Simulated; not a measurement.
# SnS2/HfS2: short-period superlattices, part 4 of 4

How do the layer thicknesses change the gap of SnS2/HfS2? The crystals are SnS2 1T layers and HfS2 1T layers, on a common net of side 3.655 Å (-0.7 % and +0.7 % against typed lattice constants near PBE's). Layer spacings come from each crystal relaxed along the normal on that net, and the joins take the mean spacing. The stacks are then relaxed. The first steps treat the bulk crystals alone.

PBE+D3(BJ) DFT, plane waves, PAW files (the session's first sound run).

So far, gap on path (eV): step 3 (the bulk crystal and its band edges, strain -0.0068, crystal SnS2 1T layers) 1.26; step 5 (band edges, strain 0.0069, crystal HfS2 1T layers) 0.919; step 7 (band edges of the superlattice, atomic layers of each crystal 12×6) 1.01.

## 10. Band edges of the superlattice, atomic layers of each crystal 6×6

This step: PBE DFT, plane waves, PAW files.

Another period, with its own band edges.

input.yaml reads:

```yaml
crystal:
  lattice:
    - [3.655, 0.0, 0.0]
    - [-1.8275, 3.1653228508, 0.0]
    - [0.0, 0.0, 23.1201181372]
  atoms:
    - { symbol: S, position: [0.3333333333, 0.6666666667, 0.0] }
    - { symbol: Sn, position: [0.0, 0.0, 0.0641593004] }
    - { symbol: S, position: [0.6666666667, 0.3333333333, 0.1283186007] }
    - { symbol: S, position: [0.3333333333, 0.6666666667, 0.2521551352] }
    - { symbol: Sn, position: [0.0, 0.0, 0.3163144356] }
    - { symbol: S, position: [0.6666666667, 0.3333333333, 0.380473736] }
    - { symbol: S, position: [0.3333333333, 0.6666666667, 0.5043119415] }
    - { symbol: Hf, position: [0.0, 0.0, 0.5663144356] }
    - { symbol: S, position: [0.6666666667, 0.3333333333, 0.6283169297] }
    - { symbol: S, position: [0.3333333333, 0.6666666667, 0.7521568063] }
    - { symbol: Hf, position: [0.0, 0.0, 0.8141593004] }
    - { symbol: S, position: [0.6666666667, 0.3333333333, 0.8761617944] }
kpoints:
  mp_grid: { grid: [8, 8, 2] }
  band_path: { path: [VBM, CBM], npoints: 24 }
scf:
  occupations: { method: fixed }
  max_iter: 120
hamiltonian:
  xc: pbe
output:
  eigenvalues: true
  write_potential: true
  write_density: true
  volumetric_format: npy
```

On the command line:

```bash
$ dft run input.yaml --threads 4 --pin off --max-ram 8192MiB --backend cpu --events-out ev --progress --plain --runs-dir out
```

Numbers of over 12 decimals in the logs are rounded to 6 here.

What it wrote:

```text
[...]
Crystal: 12 atoms, lattice volume = 267.483 Å³
Basis set: ecut = 420 eV, 5141 PW (Γ)
Bands: 77, of which v1, the nominal top of the filled ones, is band 64 counted from 1 (63 counted from 0)
Symmetry: 12 space group operations
[...]
k-points: 20 of 128
[...]
SCF iter   1: F=—  HF=-50719.121847 eV  |F-HF|=—  |Δ(HF+E_count)|=         —  Δρ=1.35e-3  dr2=6.60e-3  ethr=1.77e-3  ⟨swp⟩=5.0  Hψ=4951  notcnv=0  defer=186
[...]
SCF iter   7: F=-50719.121877 eV  HF=-50719.121877 eV  |F-HF|=1.13e-7  |Δ(HF+E_count)|=   3.30e-7  Δρ=5.03e-6  dr2=9.76e-8  ethr=7.81e-11  ⟨swp⟩=10.3  Hψ=7348  notcnv=0
SCF 1 converged in 7 iterations: F = -50719.121877 eV  dr2 = 9.76e-8
[...]
SCF converged after 7 iterations
Free energy (F): -50719.121877 eV
[...]
Internal energy: -50719.121877 eV  (E = F + TS)
E sigma→0 (E₀):  -50719.121877 eV
Fermi energy:    8.073088 eV
[...]
--- Band table (eV; the first three rows and the last of 20) ---
  k-point 0: bands = [... 60 lower, 7.8101, 7.8989, 7.8989, 8.0731, 9.9479, 9.9479, 9.9775, 9.9775, ... 9 higher]
  k-point 1: bands = [... 60 lower, 7.8110, 7.8262, 7.8984, 7.8984, 9.9479, 9.9479, 9.9775, 9.9775, ... 9 higher]
  k-point 2: bands = [... 60 lower, 7.5092, 7.5581, 7.6641, 8.0638, 9.9270, 9.9714, 10.4399, 10.4635, ... 9 higher]
  k-point 19: bands = [... 60 lower, 6.7262, 6.8085, 7.1962, 7.3044, 9.9708, 10.3868, 10.4737, 10.5025, ... 9 higher]
```

It took 40 s on 4 threads of Arm Neoverse V1, shared host; peak memory 0.89 GiB.

This step gave:

- free energy: -50719.1219 eV
- gap on the k-mesh: 0.9959 eV
- gap on path: 0.9799 eV, by band count; negative where bands overlap
- edge places on path: 0, 1.006 1/A along the path

The electronic bands at the labelled points (eV, zero at the Fermi level (highest filled level under fixed occupations); v1 is the highest filled band, c1 the lowest empty one):

| point | v4 | v3 | v2 | v1 | c1 | c2 | c3 | c4 |
| --- | --- | --- | --- | --- | --- | --- | --- | --- |
| VBM | -0.50 | -0.44 | -0.37 | 0.02 | 1.96 | 2.00 | 2.05 | 2.07 |
| halfway | -0.73 | -0.61 | -0.48 | -0.37 | 1.62 | 1.65 | 2.05 | 2.35 |
| CBM | -0.98 | -0.91 | -0.84 | -0.64 | 1.00 | 1.08 | 1.28 | 1.40 |

The searched edges give 0.980 eV, against 0.996 eV on the mesh.

## 11. Minibands and complex bands along the stacking, atomic layers of each crystal 6×6

This step: PBE DFT, plane waves, PAW files; complex bands by layer matching along the plane's normal.

The whole cell is now the period, so open channels are minibands and Im kz is the decay through the stack.

input.yaml: that of step 10 with these lines changed.

```diff
@@ -20,3 +20,2 @@
   mp_grid: { grid: [8, 8, 2] }
-  band_path: { path: [VBM, CBM], npoints: 24 }
 scf:
@@ -28,4 +27,6 @@
   eigenvalues: true
-  write_potential: true
-  write_density: true
-  volumetric_format: npy
+  transmission:
+    leads: [[0, 0]]
+    kpoints: [[0.0, 0.0], [0.0, -0.5]]
+    e_range: [-1.5, 2.48]
+    de: 0.06
```

What it wrote:

```text
[...]
Crystal: 12 atoms, lattice volume = 267.483 Å³
Basis set: ecut = 420 eV, 5141 PW (Γ)
Bands: 77, of which v1, the nominal top of the filled ones, is band 64 counted from 1 (63 counted from 0)
Symmetry: 12 space group operations
[...]
k-points: 20 of 128
[...]
SCF iter   1: F=—  HF=-50719.121847 eV  |F-HF|=—  |Δ(HF+E_count)|=         —  Δρ=1.35e-3  dr2=6.60e-3  ethr=1.77e-3  ⟨swp⟩=5.0  Hψ=4951  notcnv=0  defer=186
[...]
SCF iter   7: F=-50719.121877 eV  HF=-50719.121877 eV  |F-HF|=1.13e-7  |Δ(HF+E_count)|=   3.30e-7  Δρ=5.03e-6  dr2=9.76e-8  ethr=7.81e-11  ⟨swp⟩=10.3  Hψ=7348  notcnv=0
SCF 1 converged in 7 iterations: F = -50719.121877 eV  dr2 = 9.76e-8
[...]
transmission: 31 of 62 steps passed
transmission: 62 of 62 steps passed
SCF converged after 7 iterations
Free energy (F): -50719.121877 eV
[...]
Internal energy: -50719.121877 eV  (E = F + TS)
E sigma→0 (E₀):  -50719.121877 eV
Fermi energy:    8.073088 eV
[...]
--- Band table (eV; the first three rows and the last of 20) ---
  k-point 0: bands = [... 60 lower, 7.8101, 7.8989, 7.8989, 8.0731, 9.9479, 9.9479, 9.9775, 9.9775, ... 9 higher]
  k-point 1: bands = [... 60 lower, 7.8110, 7.8262, 7.8984, 7.8984, 9.9479, 9.9479, 9.9775, 9.9775, ... 9 higher]
  k-point 2: bands = [... 60 lower, 7.5092, 7.5581, 7.6641, 8.0638, 9.9270, 9.9714, 10.4399, 10.4635, ... 9 higher]
  k-point 19: bands = [... 60 lower, 6.7262, 6.8085, 7.1962, 7.3044, 9.9708, 10.3868, 10.4737, 10.5025, ... 9 higher]
--- Transmission ---
  basis      : 97 plane waves across, 31 finite elements along
  points     : 2, as listed
[...]
crystal 0  : S8Hf2Sn2, at the sites [0, 0], period 23.1201 Å: whole cells are its period
[...]
channels       : 0.000000e0 a spin
[...]
slowest decay  : 0.1387 /Å at (0.0000, 0.0000)
```

The job ended after 14 s (4 threads; peak memory 0.89 GiB).

Numbers from this step:

| Property | Result |
| --- | --- |
| decay constant at the filling level, zone centre | 0.1387 Å⁻¹ |
| decay constant at the filling level, slowest listed point | 0.1387 Å⁻¹ |

Lower lead, k parallel (0, 0); values up to 0.7795 1/Å, a degenerate pair printed once or twice; energies at which all values exceed this have no row. Im kz of the slowest decaying states against energy, zero at the highest filled level on the SCF mesh:

```csv
energy (eV),decay 1 (Å⁻¹),decay 2 (Å⁻¹),decay 3 (Å⁻¹)
-1.50,0.703,-,-
-1.38,0.641,-,-
-1.20,0.533,-,-
-1.08,0.429,-,-
-0.96,0.245,-,-
-0.84,0.313,-,-
-0.66,0.238,-,-
-0.54,0.113,-,-
-0.42,0.00867,0.259,-
-0.30,0.0196,0.225,-
-0.12,0.295,-,-
0.00,0.00291,0.392,-
0.12,0.0762,0.446,-
0.30,0.115,0.499,-
0.42,0.132,0.524,-
0.54,0.145,0.544,-
0.66,0.154,0.560,-
0.84,0.164,0.579,-
0.96,0.168,0.588,-
1.08,0.170,0.596,-
1.26,0.168,0.604,-
1.38,0.163,0.607,-
1.50,0.155,0.609,-
1.62,0.142,0.610,-
1.80,0.102,0.607,0.685
1.92,0.590,-,-
2.04,0.0790,0.620,0.701
2.16,0.0998,0.612,0.751
2.34,0.0866,0.604,-
2.46,0.599,0.711,-
```

Lower lead, k parallel (0, -0.5); values up to 0.7795 1/Å, a degenerate pair printed once or twice; energies at which all values exceed this have no row. Table of Im kz of the slowest decaying states by energy, zero at the highest filled level on the SCF mesh:

```
energy (eV)  decay 1 (Å⁻¹)  decay 2 (Å⁻¹)  decay 3 (Å⁻¹)  decay 4 (Å⁻¹)
     -1.380         0.0302         0.0622          0.337              -
     -1.200         0.0757          0.122          0.216              -
     -1.020          0.186          0.349              -              -
     -0.780         0.0286          0.156          0.384              -
     -0.600          0.133          0.195          0.395              -
     -0.420          0.177          0.314          0.401              -
     -0.180          0.212          0.387          0.402          0.779
      0.000          0.228          0.397          0.423          0.762
      0.180          0.238          0.388          0.451          0.744
      0.420          0.243          0.366          0.480          0.720
      0.600          0.241          0.339          0.496          0.703
      0.780          0.245          0.278          0.509          0.685
      1.020          0.268          0.523          0.662              -
      1.200          0.104          0.276          0.530          0.645
      1.380          0.174          0.181          0.536          0.629
      1.620          0.247          0.311          0.541          0.608
      1.800          0.285          0.337          0.542          0.593
      1.980          0.311          0.351          0.542          0.578
      2.220          0.337          0.360          0.540          0.558
      2.400          0.352          0.360          0.537          0.544
```

At the listed wavevectors the last open channel is at -0.06 eV and the next at +1.02 eV on the grid. At +0.48 eV, the grid energy nearest the filling level (the middle of the gap on the SCF mesh), the slowest state at the listed wavevectors decays with κ = 0.139 Å⁻¹, its amplitude falling by e over 7.2 Å.

## 12. Relaxing the interfaces, stack SnS2 3 / HfS2 9, atomic layers of each crystal 3×9

This step: PBE+D3(BJ) DFT, plane waves, PAW files.

System of this step: SnS2 (3) / HfS2 (9). The cell holds 12 atoms: 8 S, 1 Sn and 3 Hf. Its edges and angles: a = 3.655 Å, b = 3.655 Å, c = 23.020 Å, α = 90.0°, β = 90.0°, γ = 120.0°. Regions: 0: SnS2, 3 atoms (2 S and 1 Sn); 1: HfS2, 9 atoms (6 S and 3 Hf). The structure's axis is c.

The stack is relaxed at a fixed cell, since the spacings at the joins were only estimated. The total length stays as laid.

input.yaml reads:

```yaml
crystal:
  lattice:
    - [3.655, 0.0, 0.0]
    - [-1.8275, 3.1653228508, 0.0]
    - [0.0, 0.0, 23.0204641748]
  atoms:
    - { symbol: S, position: [0.3333333333, 0.6666666667, 0.0] }
    - { symbol: Sn, position: [0.0, 0.0, 0.0644370414] }
    - { symbol: S, position: [0.6666666667, 0.3333333333, 0.1288740829] }
    - { symbol: S, position: [0.3333333333, 0.6666666667, 0.2532483753] }
    - { symbol: Hf, position: [0.0, 0.0, 0.3155192738] }
    - { symbol: S, position: [0.6666666667, 0.3333333333, 0.3777901723] }
    - { symbol: S, position: [0.3333333333, 0.6666666667, 0.5021661429] }
    - { symbol: Hf, position: [0.0, 0.0, 0.5644370414] }
    - { symbol: S, position: [0.6666666667, 0.3333333333, 0.6267079399] }
    - { symbol: S, position: [0.3333333333, 0.6666666667, 0.7510839106] }
    - { symbol: Hf, position: [0.0, 0.0, 0.8133548091] }
    - { symbol: S, position: [0.6666666667, 0.3333333333, 0.8756257076] }
kpoints:
  mp_grid: { grid: [8, 8, 2] }
scf:
  occupations: { method: fixed }
  max_iter: 120
hamiltonian:
  xc: pbe
  dispersion: d3bj
output:
  eigenvalues: false
  forces: true
relax:
  f_tol: 0.02
  max_steps: 40
```

What it wrote:

```text
[...]
Crystal: 12 atoms, lattice volume = 266.330 Å³
Basis set: ecut = 420 eV, 5141 PW (Γ), exchange–correlation on 50×50×320 points (8 copies of the dense FFT grid, shifted against one another)
Bands: 84, of which v1, the nominal top of the filled ones, is band 70 counted from 1 (69 counted from 0)
Symmetry: 12 space group operations
[...]
k-points: 20 of 128
[...]
- { symbol: S, position: [0.333333, 0.666667, 0.253248] }
    - { symbol: Hf, position: [0.0, 0.0, 0.315519] }
    - { symbol: S, position: [0.666667, 0.333333, 0.377790] }
    - { symbol: S, position: [0.333333, 0.666667, 0.502166] }
    - { symbol: Hf, position: [0.0, 0.0, 0.564437] }
    - { symbol: S, position: [0.666667, 0.333333, 0.626708] }
    - { symbol: S, position: [0.333333, 0.666667, 0.751084] }
    - { symbol: Hf, position: [0.0, 0.0, 0.813355] }
    - { symbol: S, position: [0.666667, 0.333333, 0.875626] }
[...]
[key lines of the parts left out:]
SCF converged after 4 iterations
Free energy (F): -60423.850033 eV
Fermi energy:    8.749380 eV
```

It took 9.1 s on 4 threads; peak memory 0.98 GiB.

Hardly anything moved in the relaxation; the energy changed by under 0.2 meV an atom.

The largest force component on a free atom ends at 0.013 eV/Å.

## 13. Band edges of the superlattice, atomic layers of each crystal 3×9

This step: PBE DFT, plane waves, PAW files.

Another period, with its own band edges.

input.yaml: that of step 12 with these lines changed.

```diff
@@ -20,2 +20,3 @@
   mp_grid: { grid: [8, 8, 2] }
+  band_path: { path: [VBM, CBM], npoints: 24 }
 scf:
@@ -25,8 +26,6 @@
   xc: pbe
-  dispersion: d3bj
 output:
-  eigenvalues: false
-  forces: true
-relax:
-  f_tol: 0.02
-  max_steps: 40
+  eigenvalues: true
+  write_potential: true
+  write_density: true
+  volumetric_format: npy
```

What it wrote:

```text
[...]
Crystal: 12 atoms, lattice volume = 266.330 Å³
Basis set: ecut = 420 eV, 5141 PW (Γ)
Bands: 84, of which v1, the nominal top of the filled ones, is band 70 counted from 1 (69 counted from 0)
Symmetry: 12 space group operations
[...]
k-points: 20 of 128
[...]
--- Band table (eV; the first three rows and the last of 20) ---
  k-point 0: bands = [... 66 lower, 8.4488, 8.5035, 8.5035, 8.7494, 10.5319, 10.5319, 10.5536, 10.5536, ... 10 higher]
  k-point 1: bands = [... 66 lower, 8.4413, 8.4958, 8.5069, 8.5069, 10.5319, 10.5319, 10.5536, 10.5536, ... 10 higher]
  k-point 2: bands = [... 66 lower, 8.1341, 8.2060, 8.2211, 8.7087, 10.5092, 10.5394, 10.5722, 11.0252, ... 10 higher]
  k-point 19: bands = [... 66 lower, 7.0053, 7.0820, 7.6037, 7.6932, 10.7628, 11.0530, 11.0738, 11.0845, ... 10 higher]
[key lines of the parts left out:]
SCF converged after 8 iterations
Free energy (F): -60419.861413 eV
Fermi energy:    8.749370 eV
```

Wall time 43 s (4 threads); peak memory 0.93 GiB.

The searched edges give 0.879 eV, against 0.883 eV on the mesh.

## 14. Minibands and complex bands along the stacking, atomic layers of each crystal 3×9

This step: PBE DFT, plane waves, PAW files; complex bands by layer matching along the plane's normal.

The whole cell is now the period, so open channels are minibands and Im kz is the decay through the stack.

input.yaml: that of step 13 with these lines changed.

```diff
@@ -20,3 +20,2 @@
   mp_grid: { grid: [8, 8, 2] }
-  band_path: { path: [VBM, CBM], npoints: 24 }
 scf:
@@ -28,4 +27,6 @@
   eigenvalues: true
-  write_potential: true
-  write_density: true
-  volumetric_format: npy
+  transmission:
+    leads: [[0, 0]]
+    kpoints: [[0.0, 0.0], [0.0, -0.5]]
+    e_range: [-1.5, 2.38]
+    de: 0.06
```

What it wrote:

```text
[...]
Crystal: 12 atoms, lattice volume = 266.330 Å³
Basis set: ecut = 420 eV, 5141 PW (Γ)
Bands: 84, of which v1, the nominal top of the filled ones, is band 70 counted from 1 (69 counted from 0)
Symmetry: 12 space group operations
[...]
k-points: 20 of 128
[...]
k-point 19: bands = [... 66 lower, 7.0053, 7.0820, 7.6037, 7.6932, 10.7628, 11.0530, 11.0738, 11.0845, ... 10 higher]
--- Transmission ---
  basis      : 97 plane waves across, 32 finite elements along
  points     : 2, as listed
[...]
crystal 0  : S8Hf3Sn1, at the sites [0, 0], period 23.0205 Å: whole cells are its period
[...]
channels       : 0.000000e0 a spin
[...]
slowest decay  : 0.1397 /Å at (0.0000, 0.0000)
[key lines of the parts left out:]
SCF converged after 8 iterations
Free energy (F): -60419.861413 eV
Fermi energy:    8.749370 eV
```

Run time: 17 s. Hardware: 4 threads; peak memory 0.92 GiB; 59 s of CPU time.

Lower lead, k parallel (0, 0); values up to 0.7829 1/Å, a degenerate pair printed once or twice; energies at which all values exceed this have no row. Im kz of the slowest decaying states against energy, zero at the highest filled level on the SCF mesh:

```csv
energy (eV),decay 1 (Å⁻¹),decay 2 (Å⁻¹),decay 3 (Å⁻¹),decay 4 (Å⁻¹)
-1.5000,0.610,-,-,-
-1.2600,0.524,-,-,-
-1.0200,0.00612,0.350,-,-
-0.7800,0.345,-,-,-
-0.4800,0.249,-,-,-
-0.2400,0.0730,-,-,-
0.0000,0.00264,0.378,-,-
0.2400,0.110,0.460,-,-
0.4800,0.147,0.508,-,-
0.7200,0.171,0.538,-,-
1.0200,0.187,0.561,-,-
1.2600,0.192,0.571,0.750,-
1.5000,0.188,0.573,0.665,-
1.7400,0.171,0.451,0.568,-
1.9800,0.121,0.570,-,-
2.2200,0.113,0.617,0.770,-
```

At the listed wavevectors the last open channel is at -0.06 eV and the next at +0.90 eV on the grid. At +0.42 eV, the grid energy nearest the filling level (the middle of the gap on the SCF mesh), the slowest state at the listed wavevectors decays with κ = 0.140 Å⁻¹, its amplitude falling by e over 7.2 Å.

## 15. A repeat with changed settings

This step: PBE DFT, plane waves, PAW files; complex bands by layer matching along the plane's normal; changed: scf.occupations.method = "gaussian", scf.occupations.width = 0.3.

This run repeats an earlier one, its twin (the minibands run), with two settings changed (scf.occupations.method, scf.occupations.width; files written aside). It is meant to test how much rests on the smearing.

input.yaml: that of step 14 with these lines changed.

```diff
@@ -21,3 +21,3 @@
 scf:
-  occupations: { method: fixed }
+  occupations: { method: gaussian, width: 0.3 }
   max_iter: 120
```

What it wrote:

```text
[...]
Crystal: 12 atoms, lattice volume = 266.330 Å³
Basis set: ecut = 420 eV, 5141 PW (Γ)
Bands: 84, of which v1, the nominal top of the filled ones, is band 70 counted from 1 (69 counted from 0)
Symmetry: 12 space group operations
[...]
k-points: 20 of 128
[...]
SCF iter   1: F=—  HF=-60419.862191 eV  |F-HF|=—  |Δ(HF+E_count)|=         —  Δρ=1.43e-3  dr2=5.02e-3  ethr=1.77e-3  ⟨swp⟩=5.4  Hψ=5791  notcnv=0
[...]
SCF iter   8: F=-60419.861696 eV  HF=-60419.861696 eV  |F-HF|=2.55e-8  |Δ(HF+E_count)|=   1.19e-7  Δρ=2.75e-6  dr2=2.99e-8  ethr=7.14e-11  ⟨swp⟩=8.3  Hψ=5650  notcnv=0
SCF 1 converged in 8 iterations: F = -60419.861696 eV  dr2 = 2.99e-8
[...]
transmission: 32 of 64 steps passed
transmission: 64 of 64 steps passed
SCF converged after 8 iterations
Free energy (F): -60419.861696 eV
[...]
Internal energy: -60419.859387 eV  (E = F + TS)
E sigma→0 (E₀):  -60419.860542 eV
Entropy (-TS):   -0.002309 eV (-0.192 meV/atom)
Fermi energy:    9.179452 eV
[...]
--- Band table (eV; the first three rows and the last of 20) ---
  k-point 0: bands = [... 66 lower, 8.4489, 8.5020, 8.5020, 8.7487, 10.5306, 10.5306, 10.5541, 10.5541, ... 10 higher]
  k-point 1: bands = [... 66 lower, 8.4413, 8.4942, 8.5056, 8.5056, 10.5306, 10.5306, 10.5540, 10.5540, ... 10 higher]
  k-point 2: bands = [... 66 lower, 8.1330, 8.2060, 8.2229, 8.7079, 10.5079, 10.5398, 10.5710, 11.0239, ... 10 higher]
  k-point 19: bands = [... 66 lower, 7.0043, 7.0802, 7.6055, 7.6953, 10.7651, 11.0511, 11.0742, 11.0841, ... 10 higher]
--- Transmission ---
  basis      : 97 plane waves across, 32 finite elements along
  points     : 2, as listed
[...]
crystal 0  : S8Hf3Sn1, at the sites [0, 0], period 23.0205 Å: whole cells are its period
[...]
channels       : 0.000000e0 a spin
[...]
slowest decay  : 0.1411 /Å at (0.0000, 0.0000)
```

The job ended after 17 s (4 threads; peak memory 0.92 GiB; 60 s of CPU time).

Residual by cycle:

cycle, log10 residual and a bar from the least value:
```
        1       -2.3 ##############################
        2       -2.9 ###########################
        3       -3.3 ########################
        4       -4.4 ##################
        5       -4.9 ###############
        6       -5.9 #########
        7       -6.5 ######
        8       -7.5
```

The run finished with changed settings (scf.occupations.method = "gaussian" and scf.occupations.width = 0.3); it serves as a test.

The two runs compared:

| quantity | this run | sound run | difference |
| --- | --- | --- | --- |
| free energy (eV) | -60419.86 | -60419.86 | -2.8e-4 |
| Fermi energy (eV) | 9.1795 | 8.7494 | 0.430 |
| decay constant at the filling level, zone centre (Å⁻¹) | 0.14112 | 0.13966 | 0.00146 |
| decay constant at the filling level, slowest listed point (Å⁻¹) | 0.1411 | 0.1397 | 0.00140 |

## 16. Results

```json
{
 "gap, 12+6 layers": "1.01 eV",
 "gap, 6+6 layers": "0.980 eV",
 "gap, 3+9 layers": "0.879 eV",
 "least decay at +0.54 eV, listed points, 12+6 layers": "0.141 Å⁻¹",
 "least decay at +0.48 eV, listed points, 6+6 layers": "0.139 Å⁻¹",
 "least decay at +0.42 eV, listed points, 3+9 layers": "0.140 Å⁻¹"
}
```

**Reading.** The gap is smallest for 3+9 layers and largest for 12+6, a spread of 0.14 eV (0.879 to 1.01 eV). Both layers differ between these two. Thickening the first crystal alone, from 6 to 12 planes, takes the gap from 0.980 to 1.01 eV. A semilocal functional narrows gaps.

[Logs are printed without paths, hosts, clocks, repeated set-up lines and the standing remarks that a program may print on its own settings, such as how far it seeks lower states.]

[Hosts, paths, dates, database ids (printed as entryN), source tags and the programs' standing remarks are cut or masked in the printed files.]
